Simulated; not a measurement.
# Screened interactions in Tl2OsCl6 (started from the K2PtCl6 type) (Fm-3m)

Wanted: the parameters of a Hubbard-Kanamori model for Tl2OsCl6 (started from the K2PtCl6 type) (Fm-3m).

Method: non-magnetic PBEsol, then constrained RPA, plane waves, PAW.

The structure was built from a prototype and need not be the compound's stable phase.

## Step 1: Starting point

The structure is cubic, space group Fm-3m (No. 225). Conventional cell: a = 9.580 Å, b = 9.580 Å, c = 9.580 Å, α = 90.00°, β = 90.00°, γ = 90.00°. Tl has 12 Cl at 3.39 Å nearest. Os has 6 Cl at 2.31 Å nearest. Nearest to Cl lie 1 Os at 2.31 Å. Farther neighbours and most contacts between anions are not listed.

The structure was relaxed with PBEsol. The structure type comes from a generator and need not be one that this composition takes. The structure was generated from a model, not taken from a measurement. The runs that relaxed it are not among those shown. The program's search for lower electronic states was switched off, so nothing shows that the state found is the lowest. Spin-orbit coupling is left out unless a step names it. The default PAW set here is soft_2. Its files were made with PBE.

## Step 2: PBEsol bands and orbital weights

This step: DFT, PBEsol, plane waves, PAW.

input.yaml

```yaml
crystal:
  lattice:
    - [4.79022585, 0.0, -4.79022585]
    - [0.0, 4.79022585, -4.79022585]
    - [4.79022585, 4.79022585, 0.0]
  atoms:
    - { symbol: Tl, position: [0.25, 0.25, 0.25] }
    - { symbol: Tl, position: [0.75, 0.75, 0.75] }
    - { symbol: Os, position: [0.0, 0.0, 0.0] }
    - { symbol: Cl, position: [0.2409702821, 0.2409702821, 0.7590297179] }
    - { symbol: Cl, position: [0.7590297179, 0.7590297179, 0.2409702821] }
    - { symbol: Cl, position: [0.2409702821, 0.7590297179, 0.2409702821] }
    - { symbol: Cl, position: [0.7590297179, 0.2409702821, 0.7590297179] }
    - { symbol: Cl, position: [0.7590297179, 0.2409702821, 0.2409702821] }
    - { symbol: Cl, position: [0.2409702821, 0.7590297179, 0.7590297179] }
kpoints:
  mp_grid: { grid: [4, 4, 4] }
  band_path:
    path:
      - [[0.0, 0.0, 0.0], [0.5, 0.0, 0.5], [0.625, 0.25, 0.625]]
      - [[0.375, 0.375, 0.75], [0.0, 0.0, 0.0], [0.5, 0.5, 0.5], [0.5, 0.25, 0.75], [0.5, 0.0, 0.5]]
    npoints: 10
hamiltonian:
  xc: pbesol
scf:
  occupations: { method: gaussian, width: 0.08 }
  n_extra_bands: 19
  max_iter: 150
  lower_state_search: "off"
output:
  eigenvalues: true
  forces: true
  stress: true
  fatbands: true
  write_density: true
  write_potential: true
  elf: true
  volumetric_format: npy
```

Launch:

```sh
dft run input.yaml --threads 4 --pin off --max-ram 14745MiB --backend cpu --events-out ev --progress --plain --runs-dir out
```

Numbers of over 12 decimals in the logs are rounded to 6 here.

The program printed:

```text
scf.n_extra_bands = 19 over 42 filled bands (N_el = 84.0): the run solves 61 bands
Engine: dft, aarch64-unknown-linux-gnu
Pseudopotentials: kind: paw
Pseudopotential: Tl, paw, valence charge 13, recommended cutoff 420 eV (normal), Tl.paw
Pseudopotential: Os, paw, valence charge 16, recommended cutoff 420 eV (normal), Os.paw
Pseudopotential: Cl, paw, valence charge 7, recommended cutoff 420 eV (normal), Cl.paw
Functional definition: PBEsol
  exchange = pbesol_x
  correlation = pbesol_c
Crystal: 9 atoms, lattice volume = 219.836 Å³
Basis set: ecut = 420 eV, 4285 PW (Γ), exchange–correlation on 96×96×96 points (8 copies of the dense FFT grid, shifted against one another)
Bands: 61, of which v1, the nominal top of the filled ones, is band 42 counted from 1 (41 counted from 0)
Symmetry: 48 space group operations
Space group: Fm-3m (ITA 225), of the structure as read, at distance tolerance 6.0e-5 Å
k-points: 8 of 64
Non-local potential: Tl, projectors of the file, l = 0: 2, l = 1: 2, l = 2: 2, l = 3: 1
Non-local potential: Os, projectors of the file, l = 0: 3, l = 1: 2, l = 2: 2, l = 3: 1
Non-local potential: Cl, projectors of the file, l = 0: 2, l = 1: 2, l = 2: 2
PAW form: soft (Blöchl's): semilocal exchange-correlation on the pseudo side does not see the compensation charge
PAW frozen core: Tl, regenerated for the run's functional, and the local potential with it (the file was generated under x = pbe(κ = 0.804, μ = 0.219515), c = pbe(β = 0.066725))
PAW frozen core: Os, regenerated for the run's functional, and the local potential with it (the file was generated under x = pbe(κ = 0.804, μ = 0.219515), c = pbe(β = 0.066725))
PAW frozen core: Cl, regenerated for the run's functional, and the local potential with it (the file was generated under x = pbe(κ = 0.804, μ = 0.219515), c = pbe(β = 0.066725))
PAW one-centre angular grid: Tl, 590 points (default); XC on 64 Gauss nodes
PAW one-centre angular grid: Os, 590 points (default); XC on 64 Gauss nodes
PAW one-centre angular grid: Cl, 110 points (default); XC on 64 Gauss nodes
Initial density: superposition of atomic densities (neutral atoms: chi_scale 0, normalization atom), corrected by the library's trained network
Initial wavefunctions: pseudopotential atomic-orbital guess
Functional: x = pbesol(κ = 0.804, μ = 0.123457), c = pbesol(β = 0.046)
SCF iter   1: F=—  HF=-40213.521155 eV  |F-HF|=—  |Δ(HF+E_count)|=         —  Δρ=5.72e-3  dr2=1.30e-1  ethr=1.77e-3  ⟨swp⟩=5.1  Hψ=1857  notcnv=0  defer=71
preconditioner: auto → LDOS  [metal: Δε(μ)=0.055 eV  Ē_g=13.339 eV  σ=0.080 eV  W_gap=0.36  n_scr=58 (ndim 8)  ℏωp=21.8 eV  f_vac=0.015  D(μ)=10.17/eV (n_scr^D=88)  β→1.0]
SCF iter   2: F=—  HF=-40213.500330 eV  |F-HF|=—  |Δ(HF+E_count)|=   2.08e-2  Δρ=3.33e-3  dr2=4.36e-2  ethr=1.55e-4  ⟨swp⟩=2.4  Hψ=810  notcnv=0  defer=76
SCF iter   3: F=—  HF=-40213.498326 eV  |F-HF|=—  |Δ(HF+E_count)|=   2.00e-3  Δρ=2.54e-3  dr2=2.81e-2  ethr=5.19e-5  ⟨swp⟩=2.0  Hψ=590  notcnv=0  defer=76
SCF iter   4: F=—  HF=-40213.495652 eV  |F-HF|=—  |Δ(HF+E_count)|=   2.67e-3  Δρ=1.63e-3  dr2=1.48e-2  ethr=3.34e-5  ⟨swp⟩=2.0  Hψ=698  notcnv=0  defer=76
SCF iter   5: F=—  HF=-40213.493904 eV  |F-HF|=—  |Δ(HF+E_count)|=   1.75e-3  Δρ=8.64e-4  dr2=3.00e-3  ethr=1.76e-5  ⟨swp⟩=2.4  Hψ=518  notcnv=0  defer=76
SCF iter   6: F=—  HF=-40213.493370 eV  |F-HF|=—  |Δ(HF+E_count)|=   5.35e-4  Δρ=2.19e-4  dr2=2.77e-4  ethr=3.57e-6  ⟨swp⟩=2.1  Hψ=608  notcnv=0  defer=76
SCF iter   7: F=—  HF=-40213.493298 eV  |F-HF|=—  |Δ(HF+E_count)|=   7.11e-5  Δρ=6.26e-5  dr2=6.68e-6  ethr=3.30e-7  ⟨swp⟩=2.6  Hψ=730  notcnv=0  defer=76
SCF iter   8: F=—  HF=-40213.493116 eV  |F-HF|=—  |Δ(HF+E_count)|=   1.83e-4  Δρ=8.60e-6  dr2=2.22e-7  ethr=7.95e-9  ⟨swp⟩=2.0  Hψ=684  notcnv=0  defer=76
SCF iter   9: F=-40213.493116 eV  HF=-40213.493116 eV  |F-HF|=4.31e-9  |Δ(HF+E_count)|=   3.87e-8  Δρ=1.58e-6  dr2=2.94e-9  ethr=1.19e-10  ⟨swp⟩=16.9  Hψ=3744  notcnv=0
SCF 1 converged in 9 iterations: F = -40213.493116 eV  dr2 = 2.94e-9
  greatest PAW one-centre occupation: 1.000 electrons in one spin orbital (limit 2), on the Os atom at site 2 (counted from 0), in its partial waves of l = 0
NSCF: frozen V_eff on 62 k-points
SCF converged after 9 iterations
Free energy (F): -40213.493116 eV
Harris-Foulkes:  -40213.493116 eV  (|F-HF|=4.31e-9)
Internal energy: -40213.459317 eV  (E = F + TS)
E sigma→0 (E₀):  -40213.476216 eV
Entropy (-TS):   -0.033799 eV (-3.755 meV/atom)
Fermi energy:    6.067937 eV
--- Per-component energies (eV) ---
  E_band       = -471.754469
  E_kinetic    = 2188.997733
  E_local      = -5712.355674  (includes V_loc(G=0)·N_el)
  E_nonlocal   = 815.260331
  E_hartree    = 2131.829172
  E_xc         = -1355.651565
  E_vxc        = -1291.743603  (∫ρ·V_xc dr)
  E_paw        = -32760.832024  (= ΣΔE_a)
  E_vpaw       = -735.572289  (= ΣTr[D̂ρ^β])
  E_aug_tail   = 0.000554  (compensation charges beyond the density's cutoff)
  E_ewald      = -5521.502899
  E_core_change = 0.795056  (= ΣΔE_core)
  E_smearing   = -0.033799  (= −TS)
  E_closure    = 0.000000  (closes the sum)
  Σ components = -40213.493116   (vs F -40213.493116, Δ=0.00e0)
--- Forces (eV/Å), atoms counted from 1 ---
  atom   1  Tl     0.00000000     0.00000000    -0.00000000
  atom   2  Tl     0.00000000     0.00000000    -0.00000000
  atom   3  Os     0.00000000    -0.00000000     0.00000000
  atom   4  Cl    -0.00000000    -0.00000000    -0.00122740
  atom   5  Cl    -0.00000000    -0.00000000     0.00122740
  atom   6  Cl     0.00122740    -0.00000000    -0.00000000
  atom   7  Cl    -0.00122740     0.00000000     0.00000000
  atom   8  Cl     0.00000000     0.00122740     0.00000000
  atom   9  Cl    -0.00000000    -0.00122740    -0.00000000
  max |Σ_I F_I| component: 2.89e-18 eV/Å
--- Stress (GPa, compression-positive) ---
        0.014927       0.000000      -0.000000
       -0.000000       0.014927       0.000000
        0.000000       0.000000       0.014927
  P = ⅓ Tr σ = 0.0149 GPa (0.149 kbar)
--- Band table (eV; the first three rows and the last of 8) ---
  k-point 0: bands = [... 38 lower, 4.4902, 4.4902, 5.3731, 5.3731, 5.3731, 9.4262, 9.4262, 11.1913, ... 15 higher]
  k-point 1: bands = [... 38 lower, 4.2722, 4.3489, 5.6291, 5.6291, 5.7101, 9.2106, 9.2106, 10.3688, ... 15 higher]
  k-point 2: bands = [... 38 lower, 4.1343, 4.2596, 5.8263, 5.8263, 6.1040, 9.0371, 9.0371, 9.3118, ... 15 higher]
  k-point 7: bands = [... 38 lower, 4.2689, 4.2689, 6.1401, 6.1401, 6.2510, 8.5027, 9.1324, 9.3924, ... 15 higher]
```

It took 13 s on 4 threads of Arm Neoverse V1, shared host; peak memory 0.85 GiB.

Numbers from this step:

| Item | Value |
| --- | --- |
| pressure | 0.01493 GPa |

The electronic bands at the labelled points (eV, zero at the Fermi level):

| point | band 39 | band 40 | band 41 | band 42 | band 43 | band 44 | band 45 | band 46 |
| --- | --- | --- | --- | --- | --- | --- | --- | --- |
| Γ | -1.58 | -1.58 | -0.69 | -0.69 | -0.69 | 3.36 | 3.36 | 5.12 |
| halfway | -1.95 | -1.57 | -0.49 | -0.22 | -0.22 | 2.72 | 3.35 | 3.91 |
| X | -1.56 | -1.39 | -0.10 | 0.19 | 0.19 | 2.11 | 2.69 | 3.35 |
| halfway | -1.61 | -1.45 | -0.07 | 0.16 | 0.19 | 2.19 | 2.79 | 3.29 |
| U | -1.75 | -1.63 | -0.04 | 0.09 | 0.19 | 2.38 | 3.10 | 3.15 |
| jump to K | -1.75 | -1.63 | -0.04 | 0.09 | 0.19 | 2.38 | 3.10 | 3.15 |
| halfway | -1.88 | -1.75 | -0.35 | -0.28 | -0.26 | 3.00 | 3.09 | 4.07 |
| Γ | -1.58 | -1.58 | -0.69 | -0.69 | -0.69 | 3.36 | 3.36 | 5.12 |
| halfway | -1.80 | -1.72 | -0.44 | -0.44 | -0.36 | 3.14 | 3.14 | 4.30 |
| L | -1.93 | -1.81 | -0.24 | -0.24 | 0.04 | 2.97 | 2.97 | 3.24 |
| halfway | -1.96 | -1.81 | -0.10 | -0.07 | 0.12 | 2.68 | 3.02 | 3.40 |
| W | -1.80 | -1.80 | 0.07 | 0.07 | 0.18 | 2.43 | 3.06 | 3.32 |
| halfway | -1.67 | -1.51 | -0.04 | 0.16 | 0.18 | 2.25 | 2.89 | 3.23 |
| X | -1.56 | -1.39 | -0.10 | 0.19 | 0.19 | 2.11 | 2.69 | 3.35 |

Of the projections kept (Os 5d, Cl 3p), the largest for each band there; the rest of the weight can lie on other orbitals:

| point | band 39 | band 40 | band 41 | band 42 | band 43 | band 44 | band 45 | band 46 |
| --- | --- | --- | --- | --- | --- | --- | --- | --- |
| Γ | Cl 3p 1.00 | Cl 3p 1.00 | Os 5d 0.73 | Os 5d 0.73 | Os 5d 0.73 | Os 5d 0.48 | Os 5d 0.48 | Cl 3p 0.13 |
| X | Cl 3p 1.00 | Cl 3p 0.62 | Os 5d 0.53 | Os 5d 0.61 | Os 5d 0.61 | Os 5d 0.52 | Cl 3p 0.04 | Os 5d 0.48 |
| U | Cl 3p 0.99 | Cl 3p 0.61 | Os 5d 0.55 | Os 5d 0.62 | Os 5d 0.58 | Os 5d 0.51 | Cl 3p 0.07 | Os 5d 0.49 |
| K | Cl 3p 0.99 | Cl 3p 0.61 | Os 5d 0.55 | Os 5d 0.62 | Os 5d 0.58 | Os 5d 0.51 | Cl 3p 0.07 | Os 5d 0.49 |
| Γ | Cl 3p 1.00 | Cl 3p 1.00 | Os 5d 0.73 | Os 5d 0.73 | Os 5d 0.73 | Os 5d 0.48 | Os 5d 0.48 | Cl 3p 0.13 |
| L | Cl 3p 1.00 | Cl 3p 0.62 | Os 5d 0.66 | Os 5d 0.66 | Os 5d 0.52 | Os 5d 0.50 | Os 5d 0.50 | Cl 3p 0.04 |

ELF in the ac plane of the conventional cell at fractional y = 0.000, with atoms of Os and Cl within 0.2 Å of it. It is the smooth field of the valence electrons, not physical close to the nuclei.

Ten even steps from '_' (0.00) to '@' (0.88), each cell a mean:
```
**##====%%%%**%%@@%%==__________::##@@@@**##%%**--**##
++++----##@@@@@@@@##::____________++%%@@@@@@%%++::==++
----::..--**%%%%**--__..--==--::__..++%%%%##==::::----
%%%%++::__..----::__::++%%%%%%##--__..::==::....==##%%
##@@%%++..________..**@@@@@@@@@@%%--__________--##@@%%
==%%@@%%--________--%%@@%%++##@@@@**..______..**@@@@**
##@@@@##::________::##@@%%++**@@%%++..______..++@@@@%%
@@@@%%==..__....__..==%%@@%%%%%%**::____..____::**@@@@
##**--....==**++--....==******++::..::++**++::__::++##
::..__..++%%@@@@%%==::::--------::--**%%@@@@##::____..
______--%%@@@@%%@@%%==--******++--**%%%%@@@@@@**..____
____..++%%@@**==##%%====**==**++--##%%++++%%@@##::____
______==%%@@%%**%%%%====##****++--##@@##**@@@@**::____
______::##@@@@@@@@##----++++++==::++%%@@@@@@%%==..____
==--..__--##%%%%**--..::--------::::++##%%%%++..__::--
%%%%++::__..----..__::++%%%%%%##==....::==--....==##%%
@@@@@@**..________..++%%%%##%%@@##--__________--%%@@@@
**@@@@%%--________--%%@@%%==**@@@@++..______..**@@@@##
++%%@@##::________--##@@@@##%%@@@@++..______..++@@@@**
%%%%##==..__....__..==%%@@@@@@@@**::____..____::**%%%%
****==....--****--..__--**##**++::__::++**==::..::++**
----::::++%%@@@@%%==..__..::..____::##@@@@@@**--::----
****--==%%@@%%@@@@%%--__________..**@@@@@@@@%%**--++**
++**--==%%##==##@@%%++..________::##@@%%++**%%##--++**
```
Columns run along a (9.6 Å), rows up along c (9.6 Å), edges of the conventional cell, whose origin can differ from the input's. Atoms in or near the plane, at fractional coordinates: Os at (0.50, 0.50), Os at (0.00, 0.00), Cl at (0.00, 0.76), Cl at (0.50, 0.26), Cl at (0.50, 0.74), Cl at (0.00, 0.24), Cl at (0.74, 0.50), Cl at (0.24, 0.00), Cl at (0.26, 0.50), Cl at (0.76, 0.00).

Electrostatic potential energy in the ac plane of the conventional cell at fractional y = 0.000, with atoms of Os and Cl within 0.2 Å of it. With pseudopotentials it is smooth inside the atoms' cores, unlike the true potential.

Ten even steps from '_' (-50 eV) to '@' (11 eV), each cell a mean:
```
____==##**::__..==%%@@@@@@@@@@@@@@@@**::__..==##**::__
::==##%%%%**==++##@@@@@@@@@@@@@@@@@@%%**==++##%%%%++::
####%%@@@@@@@@@@@@@@@@@@@@@@@@@@@@@@@@@@@@@@@@@@@@%%##
**##@@@@@@@@@@@@@@@@@@@@@@%%%%@@@@@@@@@@@@@@@@@@@@%%**
..--##@@@@@@@@@@@@@@@@%%++--==##@@@@@@@@@@@@@@@@%%++::
__..**@@@@@@@@@@@@@@@@**..____==%%@@@@@@@@@@@@@@%%--__
__--##@@@@@@@@@@@@@@@@**..____==%%@@@@@@@@@@@@@@%%++..
++##@@@@@@@@@@@@@@@@@@%%++--==##@@@@@@@@@@@@@@@@@@%%**
@@@@@@@@@@@@@@@@@@@@@@@@%%####%%@@@@@@@@@@@@@@@@@@@@@@
@@@@@@@@@@@@%%##%%@@@@%%**++++##@@@@@@%%##%%@@@@@@@@@@
@@@@@@@@@@**--::==##%%++::__..==##%%**--::==%%@@@@@@@@
@@@@@@@@%%--____..**##--______..**##--____..**@@@@@@@@
@@@@@@@@%%==..__::**##==______::**##==..__::##@@@@@@@@
@@@@@@@@@@##++==**%%%%##==::--++%%%%##++==**%%@@@@@@@@
@@@@@@@@@@@@@@@@@@@@@@%%######%%@@@@@@@@@@@@@@@@@@@@@@
%%@@@@@@@@@@@@@@@@@@@@@@##****%%@@@@@@@@@@@@@@@@@@@@%%
--++%%@@@@@@@@@@@@@@@@##--..::++%%@@@@@@@@@@@@@@@@##==
__::**@@@@@@@@@@@@@@@@**..____--%%@@@@@@@@@@@@@@%%==__
__::**@@@@@@@@@@@@@@@@##::__..++%%@@@@@@@@@@@@@@%%==__
--++%%@@@@@@@@@@@@@@@@@@##++**%%@@@@@@@@@@@@@@@@@@##--
##%%@@@@@@@@@@@@@@@@@@@@@@@@@@@@@@@@@@@@@@@@@@@@@@%%##
++**%%@@@@%%##%%@@@@@@@@@@@@@@@@@@@@@@%%##%%@@@@%%##++
__::**%%##==::--**@@@@@@@@@@@@@@@@@@%%==::--**%%##==..
____==##**..____--%%@@@@@@@@@@@@@@@@**..____--##**..__
```
Columns run along a (9.6 Å; values clipped at the 3rd and 97th percentile), rows up along c (9.6 Å), edges of the conventional cell, whose origin can differ from the input's. Atoms in or near the plane, at fractional coordinates: Os at (0.50, 0.50), Os at (0.00, 0.00), Cl at (0.00, 0.76), Cl at (0.50, 0.26), Cl at (0.50, 0.74), Cl at (0.00, 0.24), Cl at (0.74, 0.50), Cl at (0.24, 0.00), Cl at (0.26, 0.50), Cl at (0.76, 0.00).

(Continued in part 2 of 2.)

[Paths, hosts, dates, memory and timing lines, banners, echoed tables and standing remarks are left out of the program output.]

[Logs are printed without paths, hosts, clocks, repeated set-up lines and the standing remarks that a program may print on its own settings, such as how far it seeks lower states.]

[Runs of the session that timed out or met a known fault of the program may be left out.]

[Hosts, paths, dates, database ids (printed as entryN), source tags and the programs' standing remarks are cut or masked in the printed files.]
